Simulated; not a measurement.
## 1T-ZrS2 bilayer (AB) in a perpendicular field

Aim: how the 1T-ZrS2 bilayer (AB) screens a field along its normal, and what the field does to its bands. A positive field points along +c.

Program: an electronic-structure code. Level of theory: plane-wave DFT, PBEsol-D3(BJ), built-in PAW (set soft_1); PAW set soft_1, in the first sound run; inputs show where later runs differ. Results are calculated unless marked as measured.

**1. The structure**

The cell holds 6 atoms: 4 S and 2 Zr. Its edges and angles: a = 3.680 Å, b = 3.680 Å, c = 49.602 Å, α = 90.0°, β = 90.0°, γ = 120.0°. Regions: layer 1: 1T-ZrS2, 3 atoms (2 S and 1 Zr); layer 2: 1T-ZrS2, 3 atoms (2 S and 1 Zr). Vacuum lies along c.

**2. Relaxation**

The starting cell is a guess, so the in-plane lattice and the atoms are relaxed first, with the slab cut off from its images along the normal.

Input file input.yaml:

```yaml
crystal:
  lattice:
    - [3.68, 0.0, 0.0]
    - [-1.84, 3.1869734859, 0.0]
    - [0.0, 0.0, 49.6016082617]
  atoms:
    - { symbol: S, position: [0.6666666667, 0.3333333333, 0.4062368279] }
    - { symbol: Zr, position: [0.0, 0.0, 0.4379979365] }
    - { symbol: S, position: [0.3333333333, 0.6666666667, 0.4697590451] }
    - { symbol: S, position: [0.0, 0.0, 0.5302409549] }
    - { symbol: Zr, position: [0.3333333333, 0.6666666667, 0.5620020635] }
    - { symbol: S, position: [0.6666666667, 0.3333333333, 0.5937631721] }
  periodic: [true, true, false]
kpoints:
  mp_grid: { grid: [12, 12, 1] }
hamiltonian:
  xc: pbesol
  dispersion: d3bj
  pseudopotentials: { kind: paw, paw: { folder: soft_1 }, xc_functional: pbe }
scf:
  occupations: { method: fermi_dirac, width: 0.05 }
  convergence: { dr2_threshold: 1.0e-09 }
relax:
  f_tol: 0.004
  max_steps: 90
  cell: {}
output:
  write_potential: true
  write_density: true
  volumetric_format: npy
```

Command:

```bash
> dft run input.yaml --threads 4 --pin off --max-ram 6144MiB --backend cpu --events-out ev --progress --plain --runs-dir out
```

Numbers of over 12 decimals in the logs are rounded to 6 here.

Output:

```text
Warning: relax.cell: scf.convergence.dr2_threshold = 1e-9 eV is looser than the 1.61051307907e-10 eV advised for a relaxation that steers and ends on the stress (1e-10 eV for each atom of the cell: 6, times the square of relax.cell.stress_2d_tol = 0.05 N/m over 19.3 Å (the atoms' height at the walk's start and 5 Å past either face), 2.590e-2 GPa, over a crystal's default 0.05). What an SCF threshold leaves in a stress goes as its square root, and in the free energy as the threshold itself, and one threshold admits the most on a small cell: [figures from the program's tests cut] Set scf.convergence.dr2_threshold to 1.61051307907e-10 eV or tighter. [rest of the remark cut]
Engine: dft, aarch64-unknown-linux-gnu
Pseudopotentials: kind: paw
Pseudopotential: S, paw, valence charge 6, recommended cutoff 420 eV (normal), soft_1/S.paw
Pseudopotential: Zr, paw, valence charge 12, recommended cutoff 420 eV (normal), soft_1/Zr.paw
Functional definition: PBEsol
  exchange = pbesol_x
  correlation = pbesol_c
Crystal: 6 atoms, lattice volume = 581.731 Å³
Basis set: ecut = 420 eV, 11349 PW (Γ), exchange–correlation on 50×50×720 points (8 copies of the dense FFT grid, shifted against one another)
Bands: 30, of which v1, the nominal top of the filled ones, is band 24 counted from 1 (23 counted from 0)
Symmetry: 12 space group operations
Space group: P-3m1 (ITA 164), of the structure as read, at distance tolerance 8.3e-5 Å
k-points: 19 of 144
Non-local potential: S, projectors of the file, l = 0: 2, l = 1: 2, l = 2: 1
Non-local potential: Zr, projectors of the file, l = 0: 3, l = 1: 2, l = 2: 2, l = 3: 1
PAW form: soft (Blöchl's): semilocal exchange-correlation on the pseudo side does not see the compensation charge
PAW frozen core: S, regenerated for the run's functional, and the local potential with it (the file was generated under x = pbe(κ = 0.804, μ = 0.219515), c = pbe(β = 0.066725))
PAW frozen core: Zr, regenerated for the run's functional, and the local potential with it (the file was generated under x = pbe(κ = 0.804, μ = 0.219515), c = pbe(β = 0.066725))
PAW one-centre angular grid: S, 110 points (default); XC on 64 Gauss nodes
PAW one-centre angular grid: Zr, 590 points (default); XC on 64 Gauss nodes
Initial density: superposition of atomic densities (neutral atoms: chi_scale 0, normalization atom)
Initial wavefunctions: pseudopotential atomic-orbital guess
Functional: x = pbesol(κ = 0.804, μ = 0.123457), c = pbesol(β = 0.046)
SCF iter   1: F=—  HF=-11808.839250 eV  |F-HF|=—  |Δ(HF+E_count)|=         —  Δρ=2.35e-2  dr2=5.44e0  ethr=3.10e-3  ⟨swp⟩=11.9  Hψ=4193  notcnv=0
preconditioner: auto → Resta (q_TF=auto, 1.800 Å⁻¹)  ε∞=2.3  [insulator: Δε(μ)=1.488 eV  Ē_g=7.704 eV  σ=0.050 eV  W_gap=1.00  n_scr=28 (ndim 8)  ℏωp=8.7 eV  f_vac=0.732  D(μ)=0.00/eV (n_scr^D=0)  ε∞_Penn≈2.3  vacuum switching on, ρ_ref=4.3e-3 e/Å³]
SCF iter   2: F=—  HF=-11807.477721 eV  |F-HF|=—  |Δ(HF+E_count)|=    1.36e0  Δρ=1.07e-2  dr2=1.37e0  ethr=3.10e-3  ⟨swp⟩=4.3  Hψ=1490  notcnv=0  defer=24
SCF iter   3: F=—  HF=-11807.284170 eV  |F-HF|=—  |Δ(HF+E_count)|=   1.94e-1  Δρ=5.86e-3  dr2=2.41e-1  ethr=2.85e-3  ⟨swp⟩=3.3  Hψ=1171  notcnv=0  defer=24
SCF iter   4: F=—  HF=-11807.257250 eV  |F-HF|=—  |Δ(HF+E_count)|=   2.69e-2  Δρ=2.65e-3  dr2=4.42e-2  ethr=5.03e-4  ⟨swp⟩=3.5  Hψ=940  notcnv=0  defer=14
SCF iter   5: F=—  HF=-11807.256253 eV  |F-HF|=—  |Δ(HF+E_count)|=   9.97e-4  Δρ=7.84e-4  dr2=2.14e-2  ethr=9.21e-5  ⟨swp⟩=3.2  Hψ=1140  notcnv=0  defer=14
SCF iter   6: F=—  HF=-11807.254631 eV  |F-HF|=—  |Δ(HF+E_count)|=   1.62e-3  Δρ=2.74e-4  dr2=5.20e-4  ethr=4.45e-5  ⟨swp⟩=2.6  Hψ=900  notcnv=0  defer=14
SCF iter   7: F=—  HF=-11807.254836 eV  |F-HF|=—  |Δ(HF+E_count)|=   2.05e-4  Δρ=1.14e-4  dr2=1.84e-4  ethr=1.08e-6  ⟨swp⟩=3.7  Hψ=1293  notcnv=0  defer=10
SCF iter   8: F=—  HF=-11807.254822 eV  |F-HF|=—  |Δ(HF+E_count)|=   1.44e-5  Δρ=3.36e-5  dr2=1.48e-5  ethr=3.83e-7  ⟨swp⟩=2.8  Hψ=973  notcnv=0  defer=10
SCF iter   9: F=—  HF=-11807.254823 eV  |F-HF|=—  |Δ(HF+E_count)|=   1.76e-6  Δρ=6.14e-6  dr2=5.09e-7  ethr=3.07e-8  ⟨swp⟩=3.2  Hψ=1286  notcnv=0  defer=10
SCF iter  10: F=—  HF=-11807.254872 eV  |F-HF|=—  |Δ(HF+E_count)|=   4.84e-5  Δρ=9.07e-7  dr2=6.18e-9  ethr=1.06e-9  ⟨swp⟩=3.1  Hψ=1093  notcnv=0  defer=10
SCF iter  11: F=-11807.254872 eV  HF=-11807.254872 eV  |F-HF|=5.09e-11  |Δ(HF+E_count)|=  2.56e-10  Δρ=1.90e-7  dr2=2.38e-10  ethr=2.08e-12  ⟨swp⟩=14.0  Hψ=5432  notcnv=0
SCF 1 converged in 11 iterations: F = -11807.254872 eV  dr2 = 2.38e-10
  greatest PAW one-centre occupation: 0.995 electrons in one spin orbital (limit 2), on the Zr atom at site 4 (counted from 0), in its partial waves of l = 0
relax step   1: F+E_penalty+E_count = -11807.25487178 eV  Δ(F+E_penalty+E_count) = +0.000e0 eV  max|allowed force component| = 1.573e0 eV/Å  Δτ_max = 0.0000 Å  P = -10.706 N/m  Ω = 581.731 Å³  fix = [c, alpha, beta]  reactions: c +0.000 N/m  (11 SCF iters, accepted)
Crystal: 6 atoms, lattice volume = 567.774 Å³
Basis set: ecut = 420 eV, 10929 PW (Γ), exchange–correlation on 50×50×720 points (8 copies of the dense FFT grid, shifted against one another)
Initial density: handed on by an earlier stage of this run
Initial wavefunctions: those handed on with the density
iter 1 solved again at ethr=1.35e-3 eV; its pass at ethr=3.10e-3 eV (dr2=6.47e-1 eV) is discarded
SCF iter   1: F=—  HF=-11807.875831 eV  |F-HF|=—  |Δ(HF+E_count)|=         —  Δρ=5.62e-3  dr2=7.36e-1  ethr=1.35e-3  ⟨swp⟩=2.0  Hψ=4859  notcnv=0
preconditioner: auto → Resta (q_TF=auto, 1.807 Å⁻¹)  ε∞=2.5  [insulator: Δε(μ)=1.005 eV  Ē_g=7.186 eV  σ=0.050 eV  W_gap=1.00  n_scr=28 (ndim 8)  ℏωp=8.8 eV  f_vac=0.745  D(μ)=0.00/eV (n_scr^D=0)  ε∞_Penn≈2.5  vacuum switching on, ρ_ref=3.7e-3 e/Å³]
SCF iter   2: F=—  HF=-11807.739516 eV  |F-HF|=—  |Δ(HF+E_count)|=   1.36e-1  Δρ=2.94e-3  dr2=1.00e-1  ethr=1.35e-3  ⟨swp⟩=3.2  Hψ=1042  notcnv=0
SCF iter   3: F=—  HF=-11807.716674 eV  |F-HF|=—  |Δ(HF+E_count)|=   2.28e-2  Δρ=9.68e-4  dr2=7.03e-3  ethr=2.09e-4  ⟨swp⟩=4.2  Hψ=1385  notcnv=0  defer=5
SCF iter   4: F=—  HF=-11807.715762 eV  |F-HF|=—  |Δ(HF+E_count)|=   9.12e-4  Δρ=3.98e-4  dr2=3.15e-3  ethr=1.46e-5  ⟨swp⟩=3.7  Hψ=1353  notcnv=0  defer=5
SCF iter   5: F=—  HF=-11807.715476 eV  |F-HF|=—  |Δ(HF+E_count)|=   2.86e-4  Δρ=2.07e-4  dr2=5.74e-4  ethr=6.57e-6  ⟨swp⟩=2.5  Hψ=786  notcnv=0  defer=5
SCF iter   6: F=—  HF=-11807.715452 eV  |F-HF|=—  |Δ(HF+E_count)|=   2.42e-5  Δρ=6.85e-5  dr2=4.65e-5  ethr=1.20e-6  ⟨swp⟩=3.1  Hψ=966  notcnv=0  defer=5
[...]
SCF iter   4: F=—  HF=-11807.838820 eV  |F-HF|=—  |Δ(HF+E_count)|=   3.58e-4  Δρ=7.88e-4  dr2=6.54e-3  ethr=4.68e-5  ⟨swp⟩=2.8  Hψ=1092  notcnv=0  defer=8
SCF iter   5: F=—  HF=-11807.837872 eV  |F-HF|=—  |Δ(HF+E_count)|=   9.48e-4  Δρ=2.46e-4  dr2=3.52e-4  ethr=1.36e-5  ⟨swp⟩=2.9  Hψ=931  notcnv=0  defer=8
SCF iter   6: F=—  HF=-11807.837901 eV  |F-HF|=—  |Δ(HF+E_count)|=   2.91e-5  Δρ=6.10e-5  dr2=8.64e-5  ethr=7.34e-7  ⟨swp⟩=3.5  Hψ=1299  notcnv=0  defer=8
SCF iter   7: F=—  HF=-11807.837889 eV  |F-HF|=—  |Δ(HF+E_count)|=   1.17e-5  Δρ=2.67e-5  dr2=1.62e-5  ethr=1.80e-7  ⟨swp⟩=2.2  Hψ=807  notcnv=0  defer=8
SCF iter   8: F=—  HF=-11807.837892 eV  |F-HF|=—  |Δ(HF+E_count)|=   3.02e-6  Δρ=4.76e-6  dr2=3.16e-7  ethr=3.38e-8  ⟨swp⟩=3.3  Hψ=1122  notcnv=0  defer=8
SCF iter   9: F=—  HF=-11807.837942 eV  |F-HF|=—  |Δ(HF+E_count)|=   4.97e-5  Δρ=1.85e-6  dr2=2.59e-8  ethr=6.59e-10  ⟨swp⟩=3.4  Hψ=1309  notcnv=0  defer=8
SCF iter  10: F=—  HF=-11807.837942 eV  |F-HF|=—  |Δ(HF+E_count)|=   5.83e-9  Δρ=3.01e-7  dr2=1.15e-9  ethr=5.40e-11  ⟨swp⟩=3.5  Hψ=1320  notcnv=0  defer=8
SCF iter  11: F=-11807.837942 eV  HF=-11807.837942 eV  |F-HF|=6.58e-10  |Δ(HF+E_count)|=  8.89e-10  Δρ=1.55e-7  dr2=6.10e-10  ethr=2.08e-12  ⟨swp⟩=12.4  Hψ=4698  notcnv=0
SCF 3 converged in 11 iterations: F = -11807.837942 eV  dr2 = 6.10e-10
relax step   3: F+E_penalty+E_count = -11807.83794221 eV  Δ(F+E_penalty+E_count) = -1.224e-1 eV  max|allowed force component| = 6.163e-2 eV/Å  Δτ_max = 0.1916 Å  P = -1.025 N/m  Ω = 560.049 Å³  energy of the carried Pulay correction = +4.033e-4 eV  fix = [c, alpha, beta]  reactions: c -0.000 N/m  (11 SCF iters, accepted)
[...]
relax step   4: F+E_penalty+E_count = -11807.83077851 eV  Δ(F+E_penalty+E_count) = +7.164e-3 eV  max|allowed force component| = 1.661e-1 eV/Å  Δτ_max = 0.1902 Å  P = +0.345 N/m  Ω = 554.994 Å³  energy of the carried Pulay correction = +4.995e-4 eV  fix = [c, alpha, beta]  (12 SCF iters, rejected (line search))
[...]
relax step   5: F+E_penalty+E_count = -11807.84887731 eV  Δ(F+E_penalty+E_count) = -1.094e-2 eV  max|allowed force component| = 2.953e-2 eV/Å  Δτ_max = 0.0621 Å  P = -0.035 N/m  Ω = 556.437 Å³  energy of the carried Pulay correction = +4.720e-4 eV  fix = [c, alpha, beta]  reactions: c -0.000 N/m  (10 SCF iters, accepted)
[...]
relax step   6: F+E_penalty+E_count = -11807.84986808 eV  Δ(F+E_penalty+E_count) = -9.908e-4 eV  max|allowed force component| = 2.201e-3 eV/Å  Δτ_max = 0.0234 Å  P = +0.015 N/m  Ω = 556.101 Å³  energy of the carried Pulay correction = +4.784e-4 eV  fix = [c, alpha, beta]  reactions: c +0.000 N/m  (9 SCF iters, accepted)
[...]
relax step   7: F+E_penalty+E_count = -11807.84988868 eV  Δ(F+E_penalty+E_count) = -2.060e-5 eV  max|allowed force component| = 3.376e-4 eV/Å  Δτ_max = 0.0048 Å  P = +0.005 N/m  Ω = 556.230 Å³  energy of the carried Pulay correction = +4.759e-4 eV  fix = [c, alpha, beta]  reactions: c +0.000 N/m  (8 SCF iters, accepted)
Initial wavefunctions: pseudopotential atomic-orbital guess (no wavefunctions were taken with the density)
iter 1 solved again at ethr=2.84e-7 eV; its pass at ethr=3.10e-3 eV (dr2=1.36e-4 eV) is discarded
SCF iter   1: F=—  HF=-11807.849343 eV  |F-HF|=—  |Δ(HF+E_count)|=         —  Δρ=1.70e-5  dr2=1.70e-7  ethr=2.84e-7  ⟨swp⟩=6.3  Hψ=7123  notcnv=0
SCF iter   2: F=—  HF=-11807.849390 eV  |F-HF|=—  |Δ(HF+E_count)|=   4.70e-5  Δρ=8.81e-6  dr2=5.93e-8  ethr=3.55e-10  ⟨swp⟩=4.6  Hψ=1770  notcnv=0
SCF iter   3: F=—  HF=-11807.849390 eV  |F-HF|=—  |Δ(HF+E_count)|=   1.87e-7  Δρ=2.48e-6  dr2=5.33e-8  ethr=1.24e-10  ⟨swp⟩=3.2  Hψ=1159  notcnv=0
SCF iter   4: F=—  HF=-11807.849390 eV  |F-HF|=—  |Δ(HF+E_count)|=  3.64e-12  Δρ=3.49e-7  dr2=1.71e-9  ethr=1.11e-10  ⟨swp⟩=2.4  Hψ=849  notcnv=0
SCF iter   5: F=-11807.849390 eV  HF=-11807.849390 eV  |F-HF|=4.91e-10  |Δ(HF+E_count)|=  4.86e-10  Δρ=1.48e-7  dr2=4.87e-10  ethr=2.08e-12  ⟨swp⟩=17.6  Hψ=5339  notcnv=0
SCF 8 converged in 5 iterations: F = -11807.849390 eV  dr2 = 4.87e-10
relax step   8: F+E_penalty+E_count = -11807.84938995 eV  Δ(F+E_penalty+E_count) = +4.987e-4 eV  max|allowed force component| = 4.359e-4 eV/Å  Δτ_max = 0.0000 Å  P = +0.006 N/m  Ω = 556.230 Å³  fix = [c, alpha, beta]  reactions: c +0.000 N/m  stress off target by 5.73e-3 N/m on what of the cell is left free  SCF on the basis re-selected at this cell (its energy is not comparable with the rows above)  (5 SCF iters)
basis re-selected at this cell: Δ(F+E_penalty+E_count) = +4.987e-4 eV, ΔP = +0.001 N/m vs the last step (what re-selecting the basis moved, of the pressure what is left beyond the Pulay correction that the steps carried, after the strain that the cell walked since its last selection, with what the two solves' SCF thresholds leave and, on support functions, any second-order correction that the steps lacked; it is no m [...]
SCF converged after 5 iterations
Free energy (F): -11807.849390 eV
Harris-Foulkes:  -11807.849390 eV  (|F-HF|=4.91e-10)
Internal energy: -11807.849354 eV  (E = F + TS)
E sigma→0 (E₀):  -11807.849372 eV
Entropy (-TS):   -0.000036 eV (-0.006 meV/atom)
Fermi energy:    -5.948459 eV
--- Per-component energies (eV) ---
  E_band       = -968.738285
  E_kinetic    = 1056.317724
  E_local      = -166890.247345  (includes V_loc(G=0)·N_el)
  E_nonlocal   = 287.848422
  E_hartree    = 82751.697103
  E_xc         = -661.340784
  E_vxc        = -697.475538  (∫ρ·V_xc dr)
  E_paw        = -8187.979570  (= ΣΔE_a)
  E_vpaw       = -228.572441  (= ΣTr[D̂ρ^β])
  E_aug_tail   = -0.000049  (compensation charges beyond the density's cutoff)
  E_ewald      = 79836.874727
  E_disp       = -1.598822  (pairwise vdW)
  E_core_change = 0.579239  (= ΣΔE_core)
  E_smearing   = -0.000036  (= −TS)
  E_closure    = -0.000000  (closes the sum)
  Σ components = -11807.849390   (vs F -11807.849390, Δ=0.00e0)
--- Forces (eV/Å), atoms counted from 1 ---
  atom   1  S     -0.00000000     0.00000000    -0.00043593
  atom   2  Zr     0.00000000    -0.00000000     0.00020271
  atom   3  S      0.00000000    -0.00000000    -0.00025280
  atom   4  S     -0.00000000     0.00000000     0.00025280
  atom   5  Zr    -0.00000000     0.00000000    -0.00020271
  atom   6  S      0.00000000    -0.00000000     0.00043593
  max |Σ_I F_I| component: 7.46e-17 eV/Å
--- 2D stress c σ (N/m, compression-positive) ---
        0.005733       0.000000      -0.000000
        0.000000       0.005733      -0.000000
       -0.000000      -0.000000       0.000000
  P = ½ c Tr σ = 0.0057 N/m
--- Band table (eV; the first three rows and the last of 19) ---
  k-point 0: bands = [... 20 lower, -6.3999, -6.3999, -6.2836, -6.2836, -4.7213, -4.7213, -4.6997, -4.6997, ... 2 higher]
  k-point 1: bands = [... 20 lower, -6.7886, -6.6294, -6.5631, -6.5044, -4.6720, -4.6085, -4.4645, -4.4107, ... 2 higher]
  k-point 2: bands = [... 20 lower, -7.0758, -7.0254, -6.8905, -6.5265, -4.8139, -4.6500, -3.9575, -3.8824, ... 2 higher]
  k-point 18: bands = [... 20 lower, -8.3021, -8.2797, -7.7369, -7.7369, -3.8905, -3.8905, -3.2944, -3.1508, ... 2 higher]
  the weakly bound empty levels are not read free of the cell's end (no_gap_told)
--- Relaxed structure (7 steps of the walk, 6 accepted, 1 SCFs on fresh bases) ---
  F+E_penalty+E_count = -11807.84938995 eV   max|allowed force component| = 4.359e-4 eV/Å   (the final SCF, on the basis selected at the relaxed cell)
  cell:  # Å, volume = 556.2300 Å³
    - [3.598438, 0.0, 0]
    - [-1.799219, 3.116338, 0]
    - [0, 0, 49.6016082617]
  atoms:
    - { symbol: S, position: [0.666667, 0.333333, 0.413045] }
    - { symbol: Zr, position: [0, 0, 0.442478] }
    - { symbol: S, position: [0.333333, 0.666667, 0.471836] }
    - { symbol: S, position: [0, 0, 0.528164] }
    - { symbol: Zr, position: [0.333333, 0.666667, 0.557522] }
    - { symbol: S, position: [0.666667, 0.333333, 0.586955] }
```

Run time: 73 s. Hardware: 4 threads of Arm Neoverse V1, shared host; peak memory 1 GiB; 4.4 min of CPU time.

The steps of the relaxation:

| step | energy less that of the first step (eV) | largest force component (eV/Å) | volume (Å³) |
| --- | --- | --- | --- |
| 1 | 0.0000 | 1.5728 | 581.73 |
| 2 | -0.4606 | 0.7181 | 567.77 |
| 3 | -0.5831 | 0.0616 | 560.05 |
| 4 | -0.5759 | 0.1661 | 554.99 |
| 5 | -0.5940 | 0.0295 | 556.44 |
| 6 | -0.5950 | 0.0022 | 556.10 |
| 7 | -0.5950 | 0.0003 | 556.23 |
| 8* | -0.5945 | 0.0004 | 556.23 |

Relaxation steps marked * repeat the geometry before them on a plane-wave basis chosen anew for their cell, so energy and pressure can jump there. Relaxation step 4 was tried and not accepted.

Forces are held to the 12 operations that the run works with; a distortion that breaks them can't arise in this run.

| cell as run | before | after | change |
| --- | --- | --- | --- |
| a (Å) | 3.680 | 3.598 | -2.2 % |
| b (Å) | 3.680 | 3.598 | -2.2 % |

The atoms that moved most (Å, along periodic axes as changes of fractional coordinates times the final cell, across vacuum about the mean position):

| atom | dx | dy | dz | length |
| --- | --- | --- | --- | --- |
| S1 | 0.000 | 0.000 | 0.338 | 0.338 |
| S6 | 0.000 | 0.000 | -0.338 | 0.338 |
| Zr2 | 0.000 | 0.000 | 0.222 | 0.222 |
| Zr5 | 0.000 | 0.000 | -0.222 | 0.222 |
| S4 | 0.000 | 0.000 | -0.103 | 0.103 |
| S3 | 0.000 | 0.000 | 0.103 | 0.103 |

Final coordinates:

```xyz
6
Lattice="3.5984 0.0000 0.0000 -1.7992 3.1163 0.0000 0.0000 0.0000 49.6016" Properties=species:S:1:pos:R:3
S     1.7992    1.0388   20.4877
Zr    0.0000    0.0000   21.9476
S     0.0000    2.0776   23.4038
S     0.0000    0.0000   26.1978
Zr    0.0000    2.0776   27.6540
S     1.7992    1.0388   29.1139
```

The lattice constant a goes from 3.680 to 3.598 Å.

[end of part 1 of 4]

[Logs are printed without paths, hosts, clocks, repeated set-up lines and the standing remarks that a program may print on its own settings, such as how far it seeks lower states.]

[Hosts, paths, dates, database ids (printed as entryN), source tags and the programs' standing remarks are cut or masked in the printed files.]

[Maps of the electrostatic potential energy from the program leave out the sawtooth potential of an applied field or a dipole correction, so their vacuum need not be flat; planar profiles and work functions include it.]
